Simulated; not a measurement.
## Te2Pt monolayer (1T): energy less the reference against strain, fitted and tested on a withheld row

System: Te2Pt monolayer (1T), 1 Pt and 2 Te in the cell. From the study “Te2Pt monolayer (1T): modes against uniaxial strain along a, the zigzag direction, with the width clamped”.

Method: DFT LDA, scalar-relativistic, plane waves, PAW; PAW set soft_1. Settings shared by all rows: cutoff 420 eV. The width is clamped, so the contraction across the strain that a free sheet shows is left out. Spin-orbit coupling is left out, which can matter for the heavy elements here. The starting cell was built on a prototype and not taken from a measurement. The PAW files were made for PBE; the program adapts parts of them to the functional of the run, but their partial waves stay those of PBE, an approximation that was not tested in this session. Only the zone centre was solved, so an instability at another wavevector cannot show here.

Energies are extrapolated to zero smearing, and E0 is that at rest; the cell is clamped and the atoms are relaxed.

Results; the value marked ? is withheld:

```
strain (%)  energy less the reference (meV/atom)
        -3                                  9.02
        -2                                  3.99
        -1                                  0.99
         0                                  0.00
         1                                  0.99
         2                                  3.92
         3                                  8.75
         4                                     ?
         5                                 23.96
```

Fit the rows given and predict the energy less the reference at strain = 4 %.

**Law.** Counted from rest, the energy starts with the square of the strain, and a cubic term holds the first anharmonic part. In symbols, E = c2 x² + c3 x³, x in %, with energy less the reference in meV/atom.

**Fit.** Least squares on 7 rows gives c2 = 0.9865 and c3 = -0.0055582.

```
strain (%)  computed     fit  computed − fit
        -3      9.02   9.029          -0.009
        -2      3.99   3.990           0.000
        -1      0.99   0.992          -0.002
         1      0.99   0.981           0.009
         2      3.92   3.902           0.018
         3      8.75   8.728           0.022
         5     23.96  23.968          -0.008
```

The cubic term is negative, so stretching costs less than compression of the same size.

**Prediction.** At strain = 4 % the law predicts 15.428 meV/atom. The computed value is 15.45 meV/atom, 0.022 above the prediction. The row lies between fitted rows, so this is an interpolation. The miss is 1.8 times the rms residual of the fit, 0.012.

Measured cost of this study's runs, whether or not they are used above (LDA, Te2Pt, 3 atoms, cutoff 420 eV), all on 4 threads of Arm Neoverse V2, shared host:

| run | k-mesh | runs | wall time |
| --- | --- | --- | --- |
| cell relaxation | 6×6×1 | 1 | 9.1 s |
| cell relaxation | 9×9×1 | 2 | 7.8 to 15 s each |
| DFPT phonons | 9×9×1 | 9 | 67 s to 1.8 min each |
| relaxation of atoms | 9×9×1 | 8 | 27 to 30 s each |

[Logs are printed without paths, hosts, clocks, repeated set-up lines and the standing remarks that a program may print on its own settings, such as how far it seeks lower states.]

[Hosts, paths, dates, database ids (printed as entryN), source tags and the programs' standing remarks are cut or masked in the printed files.]
